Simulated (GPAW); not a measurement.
# Screening of a field by 1T-PdS2 monolayer, part 2 of 2

How does 1T-PdS2 monolayer screen a perpendicular field?

GPAW 26.7.0; GPAW, PAW setups; layer in a repeated cell with vacuum, relaxation of atoms and in-plane cell (the session's first sound run).

So far. Step 9 (In a field): The dipole is now 0.0545 e Å, against -1.7e-4 in the run without a field.

### Step 10. In a field

Level of this step: GPAW, PAW setups; slab in vacuum (GPAW).

Input file run.py:

```python
import json
import numpy as np
from ase import Atoms
from gpaw import GPAW, PW
from gpaw.external import ConstantElectricField

slab = Atoms(
    ['S', 'Pd', 'S'],
    positions=[
        [1.77683, 1.02586, 9.00000],
        [-0.00000, -0.00000, 10.24574],
        [-0.00000, 2.05171, 11.49148]],
    cell=[[3.55367, 0.0, 0.0], [-1.77683, 3.07757, 0.0], [0.0, 0.0, 20.4915]],
    pbc=[True, True, False])

slab.calc = GPAW(mode=PW(400), xc='PBE', kpts={'size': (9, 9, 1), 'gamma': True},
                 occupations={'name': 'fermi-dirac', 'width': 0.05}, nbands='160%',
                 convergence={'density': 1e-05}, maxiter=200,
                 poissonsolver={'dipolelayer': 'xy'},
                 external=ConstantElectricField(0.3, [0, 0, 1]),
                 symmetry={'tolerance': 1e-3}, txt='slab.txt')
result = {}
energy = slab.get_potential_energy()
fermi = slab.calc.get_fermi_level()
v = slab.calc.get_electrostatic_potential().mean((0, 1)) - fermi
n = slab.calc.get_pseudo_density().mean((0, 1))
L = slab.cell[2, 2]
z = np.arange(len(v)) * L / len(v)
low, high = slab.positions[:, 2].min(), slab.positions[:, 2].max()
below, above = np.interp([low - 6.8, high + 6.8], z, v)
slopes = [np.interp(x, z, np.gradient(v, z)) for x in (low - 6.8, high + 6.8)]
eps = np.array([[slab.calc.get_eigenvalues(k, s) for k in range(len(slab.calc.get_ibz_k_points()))]
                for s in range(slab.calc.get_number_of_spins())]) - fermi
top, bottom = eps[eps < 0].max(), eps[eps > 0].min()
dipole = slab.get_dipole_moment()[2]
print(f'energy {energy:.4f} eV, Fermi level {fermi:.4f} eV, dipole {dipole:.5f} e A')
print(f'potential 6.8 A off the faces, from the Fermi level: lower {below:.4f} eV, upper {above:.4f} eV')
print(f'slope of the potential there: lower {slopes[0]:.5f}, upper {slopes[1]:.5f} eV/A')
print(f'nearest levels on the mesh: {top:.4f} and {bottom:.4f} eV')
print('magnetic moment', round(slab.get_magnetic_moment(), 3))
result.update(energy=energy, fermi=fermi, dipole=dipole, below=below, above=above, slopes=slopes, edges=[top, bottom],
              z=z.tolist(), v=v.tolist(), n=n.tolist(), positions=slab.positions.tolist(),
              forces=slab.get_forces(apply_constraint=False).tolist(), moments=slab.get_magnetic_moments().tolist())
json.dump(result, open('result.json', 'w'))
```

The run is started by

```sh
$ OMP_NUM_THREADS=1 OPENBLAS_NUM_THREADS=1 python run.py
```

Output:

```text
energy -12.5188 eV, Fermi level -2.7548 eV, dipole 0.08180 e A
potential 6.8 A off the faces, from the Fermi level: lower 6.4109 eV, upper 5.0575 eV
slope of the potential there: lower -0.00003, upper 0.00002 eV/A
nearest levels on the mesh: -0.6220 and 0.6072 eV
magnetic moment 0.0
```

Wall time 2 min (1 thread of Arm Neoverse V2, shared host); peak memory 0.27 GiB.

The electrostatic potential energy of an electron (without an applied field's), less the Fermi level, planar mean by z:

```csv
z (Å),"electrostatic potential energy of an electron (without an applied field's), less the Fermi level, planar mean (eV)"
0.0,5.73
0.5,6.41
1.0,6.41
1.5,6.41
2.0,6.41
2.5,6.41
3.0,6.41
3.5,6.41
4.0,6.41
4.5,6.41
5.0,6.41
5.5,6.41
6.0,6.40
6.5,6.39
7.0,6.31
7.5,5.97
8.0,4.45
8.5,-2.08
9.0,-14.1
9.5,-7.09
10.0,-11.6
10.5,-11.6
11.0,-7.62
11.5,-14.8
12.0,-2.88
12.5,3.32
13.0,4.70
13.5,4.98
14.0,5.04
14.5,5.05
15.0,5.06
15.5,5.06
16.0,5.06
16.5,5.06
17.0,5.06
17.5,5.06
18.0,5.06
18.5,5.06
19.0,5.06
19.5,5.06
20.0,5.06
```

The dipole is now 0.0818 e Å, against -1.7e-4 in the run without a field.

### Step 11. The series

The members are put on one axis.

This step: induced dipole against applied field (GPAW 26.7.0).

Table of dipole along the normal by field:

```csv
field (V/Å),dipole along the normal (e·Å)
-0.200,-0.0545
-0.100,-0.0273
-0.050,-0.0136
0.000,-1.7e-4
0.050,0.0136
0.100,0.0273
0.200,0.0545
0.300,0.0818
```

### Step 12. A changed run

One more run, with changed settings.

This step: GPAW, PAW setups; slab in vacuum (GPAW 26.7.0).

Edit run.py of step 10 so:

```diff
@@ -4,3 +4,2 @@
 from gpaw import GPAW, PW
-from gpaw.external import ConstantElectricField
 
@@ -15,7 +14,6 @@
 
-slab.calc = GPAW(mode=PW(400), xc='PBE', kpts={'size': (9, 9, 1), 'gamma': True},
+slab.calc = GPAW(mode=PW(400), xc='PBE', kpts={'size': (1, 1, 1), 'gamma': True},
                  occupations={'name': 'fermi-dirac', 'width': 0.05}, nbands='160%',
-                 convergence={'density': 1e-05}, maxiter=200,
+                 convergence={'density': 1e-05}, maxiter=75,
                  poissonsolver={'dipolelayer': 'xy'},
-                 external=ConstantElectricField(0.3, [0, 0, 1]),
                  symmetry={'tolerance': 1e-3}, txt='slab.txt')
```

Output:

```text
energy -7.7411 eV, Fermi level -2.8954 eV, dipole -0.00017 e A
potential 6.8 A off the faces, from the Fermi level: lower 6.2191 eV, upper 6.2222 eV
slope of the potential there: lower -0.00003, upper 0.00003 eV/A
nearest levels on the mesh: -1.1491 and 1.1492 eV
magnetic moment 0.0
```

Run time: 3.7 s. Hardware: 1 thread; peak memory 0.16 GiB.

The run finished. A setting was moved off its sound value on purpose, so it serves as a test and not as the result.

The fault put into the input: one k-point (kpts = [1, 1]).

The two runs compared:

```csv
quantity,this run,sound run,difference
upper work function (eV),6.2222,5.7302,0.492
lower work function (eV),6.2191,5.7271,0.492
upper ionisation energy (eV),7.3712,6.3520,1.02
```

One result that differs is the upper ionisation energy, 7.37 eV against 6.35 eV.

### Step 13. Results

| Item | Value |
| --- | --- |
| work function, both faces (Fermi level placed in the gap by the smearing) | 5.73 eV |
| ionisation energy from the upper face (highest filled level on the mesh) | 6.35 eV |
| electron affinity from the upper face (lowest empty Kohn-Sham level on the mesh) | 5.12 eV |
| dipole along the normal | -1.7e-4 e Å |
| induced dipole per field | 0.273 e Å per V/Å |
| out-of-plane polarisability per area, α/(ε0 A) | 4.51 Å |

**Reading.** The field induces 0.273 e Å per V/Å, a polarisable thickness α/(ε0 A) of 4.51 Å beside 2.49 Å between the outermost nuclei. A perfect conductor would give the distance between its two image planes; a dielectric of thickness t gives t(1 - 1/ε). The levels nearest the Fermi level on the mesh lie 1.23 eV apart, so the slab is gapped there: the smearing puts the Fermi level inside the gap, and from either face the ionisation energy is the work function plus 0.62 eV. Both are Kohn-Sham levels on the mesh, and semilocal gaps are too small, so the affinity tends to come out too large and the ionisation energy too small. The induced dipole is linear in the field over this range. The layer's cell and atoms come from the relaxation; spin-orbit coupling and temperature are left out.

[Logs are printed without paths, hosts, clocks, repeated set-up lines and the standing remarks that a program may print on its own settings, such as how far it seeks lower states.]

[Hosts, paths, dates, database ids (printed as entryN), source tags and the programs' standing remarks are cut or masked in the printed files.]
